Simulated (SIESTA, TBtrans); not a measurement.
# Transport through 21 atomic layers of Ge(001), Ge-terminated, between Pd(100) leads (relaxed at zero bias, lead layers held), part 2 of 3

Which level of theory is enough for the transmission of 21 atomic layers of Ge(001), Ge-terminated, between Pd(100) leads (relaxed at zero bias, lead layers held)? The current runs along the third cell vector; the first and last atoms are layers of the leads.

SIESTA 5.4.2 and TBtrans 5.4.2; PBE, numerical atomic orbitals (DZP), PseudoDojo norm-conserving files converted to PSML; other levels are named step by step (the session's first sound run).

So far. Step 3 (One principal layer of the lead): SIESTA lists orbital radii in bohr. The longest on the lead's atoms, 7.50 bohr, is 3.97 Å, so two such orbitals overlap up to 7.94 Å; the nearest atoms of layers two apart are 10.05 Å apart. The projectors of the pseudopotentials let the Hamiltonian reach a little farther than the overlap. Step 4 (Self-consistent junction, 0 V, case PBE, DZP, periodic): This run is periodic; the leads' self-energies come in only at the next step.

In doubt: a PseudoDojo file used here is known to give poor structures and forces, which bears on pressures, cells, forces and phonons.

## 5. T(E) at 0 V, case PBE, DZP, periodic

This step: PBE, numerical atomic orbitals (DZP), PseudoDojo norm-conserving files converted to PSML; Hamiltonian of the periodic cell between leads' self-energies (TBtrans 5.4.2).

With the Hamiltonian fixed, the transmission follows on an energy grid along the real axis; no further self-consistency is needed.

The input, TBT.fdf:

```
TS.Voltage 0 eV
TBT.HS DEV.TSHS
%block TBT.k
  8 0 0 0.0
  0 8 0 0.0
  0 0 1 0.0
%endblock TBT.k
%block TBT.Contour.line
  from -1.02 eV to 1.02 eV
  delta 0.04 eV
  method mid-rule
%endblock TBT.Contour.line
TBT.T.Bulk true
TBT.DOS.Gf true
TBT.T.Eig 3
TBT.Elecs.Eta 0.0001 eV
%include DEV.fdf
```

Started as:

```
$ OMP_NUM_THREADS=1 mpirun -n 4 tbtrans TBT.fdf > periodic.tbt0.out
```

It took 3.1 min on 4 MPI ranks of Arm Neoverse V1, shared host; peak memory 0.27 GiB.

This step gave:

| Quantity | Value |
| --- | --- |
| transmission at the Fermi level | 0.04702 |
| open channels of the lead | 3.509 |
| conductance | 0.04840 G₀ |
| conductance per area | 2.42e13 S/m² |

One spin. The transmission by energy, zero at the Fermi level:

energy (eV), transmission and a bar from the least value:
```
   -1.000      0.163 ###################
   -0.960      0.150 ##################
   -0.880      0.204 #########################
   -0.840      0.210 ##########################
   -0.800      0.238 ##############################
   -0.720      0.152 ##################
   -0.680      0.145 #################
   -0.640      0.115 #############
   -0.560      0.066 ######
   -0.520      0.071 ######
   -0.440      0.071 ######
   -0.400      0.096 ##########
   -0.360      0.093 ##########
   -0.280      0.029 #
   -0.240      0.031 #
   -0.200      0.063 #####
   -0.120      0.037 ##
   -0.080      0.036 ##
   -0.040      0.051 ####
    0.000      0.047 ###
    0.040      0.064 #####
    0.080      0.030 #
    0.120      0.025 
    0.200      0.026 
    0.240      0.028 
    0.280      0.033 #
    0.360      0.047 ###
    0.400      0.058 #####
    0.440      0.076 #######
    0.520      0.121 ##############
    0.560      0.140 ################
    0.640      0.165 ####################
    0.680      0.164 ####################
    0.720      0.159 ###################
    0.760      0.171 #####################
    0.800      0.164 ####################
    0.840      0.130 ###############
    0.880      0.150 ##################
    0.960      0.230 #############################
    1.000      0.200 #########################
```

At the mean Fermi level; k in fractions of b1, b2. Transmission by k:

```
    k1     k2   weight         t
-0.375      0  0.03125   0.03975
 -0.25      0  0.03125  0.001633
-0.125      0  0.03125    0.2571
     0      0  0.01562     1.294
   0.5      0  0.01562   0.04651
-0.375  0.125  0.03125   2.34e-5
 -0.25  0.125  0.03125   9.22e-4
-0.125  0.125  0.03125    0.0997
     0  0.125  0.03125    0.2695
 0.125  0.125  0.03125    0.0997
  0.25  0.125  0.03125   9.22e-4
 0.375  0.125  0.03125   2.34e-5
   0.5  0.125  0.03125   2.24e-5
-0.375   0.25  0.03125   1.05e-7
 -0.25   0.25  0.03125   1.64e-5
-0.125   0.25  0.03125   3.76e-4
     0   0.25  0.03125  0.001593
 0.125   0.25  0.03125   3.76e-4
  0.25   0.25  0.03125   1.64e-5
 0.375   0.25  0.03125   1.05e-7
   0.5   0.25  0.03125  9.15e-14
-0.375  0.375  0.03125   1.02e-5
 -0.25  0.375  0.03125   1.06e-7
-0.125  0.375  0.03125   3.30e-5
     0  0.375  0.03125   0.03952
 0.125  0.375  0.03125   3.30e-5
  0.25  0.375  0.03125   1.06e-7
 0.375  0.375  0.03125   1.02e-5
   0.5  0.375  0.03125  2.48e-12
-0.375    0.5  0.03125  2.60e-12
 -0.25    0.5  0.03125  8.54e-14
-0.125    0.5  0.03125   2.23e-5
     0    0.5  0.01562   0.04617
   0.5    0.5  0.01562  1.90e-10
```

Mulliken DOS an atom, one spin over height of the atomic layer and energy from the Fermi level.

log10 of the mean of each cell in states/eV. Values, 12 rows by 16 columns:
```
-0.1 -0.7 -0.9 -1.1 -1.1 -1.1 -1.1 -1.1 -1.1 -1.1 -1.1 -1.1 -1.0 -0.7 -0.7 -0.8
 0.1 -1.0 -1.1 -1.2 -1.4 -1.4 -1.4 -1.4 -1.4 -1.4 -1.4 -1.3 -1.2 -0.9 -0.8 -0.9
 0.0 -1.1 -1.1 -1.3 -1.4 -1.5 -1.4 -1.4 -1.4 -1.5 -1.5 -1.4 -1.3 -1.1 -1.0 -0.9
 0.8 -1.0 -1.1 -1.3 -1.5 -1.6 -1.6 -1.6 -1.6 -1.6 -1.6 -1.4 -1.2 -0.9 -0.8 -0.8
 1.3 -1.7 -1.2 -1.4 -1.7 -1.9 -1.9 -2.0 -2.0 -1.9 -1.8 -1.6 -1.3 -1.1 -0.8 -0.6
 0.7 -1.2 -1.1 -1.3 -1.5 -1.6 -1.6 -1.6 -1.6 -1.6 -1.5 -1.4 -1.2 -1.0 -0.6 -0.1
 0.7 -1.1 -1.0 -1.3 -1.5 -1.7 -1.7 -1.8 -1.8 -1.7 -1.6 -1.4 -1.1 -0.9 -0.3  0.1
 0.7 -0.8 -0.8 -1.1 -1.2 -1.2 -1.1 -1.1 -1.1 -1.2 -1.2 -1.1 -0.9 -0.7 -0.2  0.2
 1.0 -0.8 -0.7 -1.0 -1.1 -1.2 -1.4 -1.6 -1.4 -1.3 -1.2 -1.0 -0.9 -0.6 -0.2  0.0
 0.6 -0.7 -0.7 -0.8 -0.9 -0.9 -0.9 -0.9 -0.9 -0.9 -0.9 -0.9 -0.8 -0.8 -0.2  0.0
 0.7 -0.7 -0.6 -0.8 -0.9 -1.0 -0.8 -0.7 -0.8 -0.9 -1.0 -0.8 -0.7 -0.7 -0.2  0.0
 1.1 -1.1 -0.7 -1.0 -1.1 -1.1 -1.1 -1.1 -1.1 -1.1 -1.2 -1.1 -0.8 -0.7 -0.2  0.0
```
Columns: height of the atomic layer (Å) from 8.87 to 48.0 (not evenly spaced); rows upwards: energy from the Fermi level (eV) from -1 to 1.

One spin. Open channels of the lead against energy, zero at the Fermi level:

```
energy (eV)  open channels of the lead
     -1.000                       4.49
     -0.920                       4.56
     -0.880                       4.43
     -0.800                       4.25
     -0.720                       4.62
     -0.640                       4.62
     -0.600                       4.56
     -0.520                       4.37
     -0.440                       4.50
     -0.360                       4.43
     -0.320                       4.68
     -0.240                       4.62
     -0.160                       4.93
     -0.120                       4.87
     -0.040                       3.68
      0.000                       3.51
      0.040                       3.01
      0.120                       1.91
      0.160                       1.64
      0.240                       1.83
      0.320                       1.33
      0.360                       1.26
      0.440                       1.27
      0.520                       1.27
      0.600                       1.27
      0.640                       1.27
      0.720                       1.27
      0.800                       1.27
      0.880                       1.27
      0.920                       1.27
      1.000                       1.51
```

One spin; device region. The density of states, device by energy, zero at the Fermi level; read off at these points:

```
energy (eV)  density of states, device (states/eV)
     -1.000                                   52.9
     -0.960                                   55.8
     -0.880                                   32.5
     -0.840                                   27.5
     -0.800                                   28.3
     -0.720                                   20.8
     -0.680                                   20.6
     -0.640                                   22.2
     -0.560                                   20.1
     -0.520                                   21.7
     -0.440                                   80.3
     -0.400                                   25.8
     -0.360                                   24.3
     -0.280                                   24.9
     -0.240                                   26.7
     -0.200                                   28.6
     -0.120                                   23.5
     -0.080                                   24.0
     -0.040                                   26.5
      0.000                                   25.7
      0.040                                   25.0
      0.080                                   21.8
      0.120                                   16.8
      0.200                                   25.0
      0.240                                   39.8
      0.280                                   76.8
      0.320                                    124
      0.360                                   52.0
      0.400                                   19.1
      0.440                                   10.1
      0.520                                   5.43
      0.560                                   4.58
      0.640                                   5.17
      0.680                                   4.91
      0.720                                   5.72
      0.800                                   6.39
      0.840                                   3.97
      0.880                                   5.61
      0.960                                   6.31
      1.000                                   5.60
```

Table of eigenchannel transmission by energy, zero at the Fermi level:

```
energy (eV)  channel 1  channel 2  channel 3
     -1.000      0.122     0.0328    0.00757
     -0.920      0.118     0.0625     0.0308
     -0.880      0.104     0.0814     0.0188
     -0.800      0.168     0.0636    0.00665
     -0.720      0.109     0.0365    0.00723
     -0.640     0.0892     0.0194    0.00624
     -0.600     0.0845     0.0156    0.00623
     -0.520     0.0499     0.0155    0.00509
     -0.440     0.0407     0.0194     0.0110
     -0.360     0.0727     0.0141    0.00601
     -0.320     0.0243     0.0107    0.00282
     -0.240     0.0273    0.00243     8.3e-4
     -0.160     0.0284    0.00194     5.6e-4
     -0.120     0.0344    0.00150     5.9e-4
     -0.040     0.0444    0.00489    0.00121
      0.000     0.0401    0.00404    0.00288
      0.040     0.0330     0.0161     0.0146
      0.120     0.0233    0.00177     2.7e-4
      0.160     0.0236    0.00191     8.4e-5
      0.240     0.0254    0.00296     8.3e-6
      0.320     0.0393    0.00529    2.2e-11
      0.360     0.0400    0.00741    1.6e-12
      0.440     0.0595     0.0160    5.6e-13
      0.520     0.0857     0.0356    4.5e-13
      0.600     0.0982     0.0585    1.3e-12
      0.640     0.0994     0.0654    6.9e-11
      0.720      0.104     0.0547    3.4e-13
      0.800      0.124     0.0398    1.4e-13
      0.880      0.117     0.0331    1.6e-12
      0.920      0.174     0.0319    6.2e-12
      1.000      0.167     0.0333     8.2e-6
```

The conductance is 0.0484 G0. The largest eigenchannels at the Fermi level pass 0.040, 0.0040 and 0.0029 (means over the transverse mesh). The layers next to the electrodes carry up to 201 times the density of states of their neighbours, as a mean over the energy window, which a clean join to the bulk electrodes would not give, so these densities of states aren't the junction's own. In two junctions of this kind that were run again with their own Hamiltonian in the electrode layers, the excess vanished and the conductance moved by 4 and 5 % (one of them with a smaller broadening too); single k-points can move more. A single transverse k-point gives 43 % of T at the Fermi level, so the value hangs on the mesh. By hand: With G0 = 2e²/h = 77.48 µS, G = 0.0484 × 77.48 µS = 3.75 µS, a resistance of 267 kΩ a cell. Per area that is a resistance of 0.0414 Ω µm². The largest transmission lies at normal incidence, 1.3.

[end of part 2 of 3]

[Logs are printed without paths, hosts, clocks, repeated set-up lines and the standing remarks that a program may print on its own settings, such as how far it seeks lower states.]

[Hosts, paths, dates, database ids (printed as entryN), source tags and the programs' standing remarks are cut or masked in the printed files.]
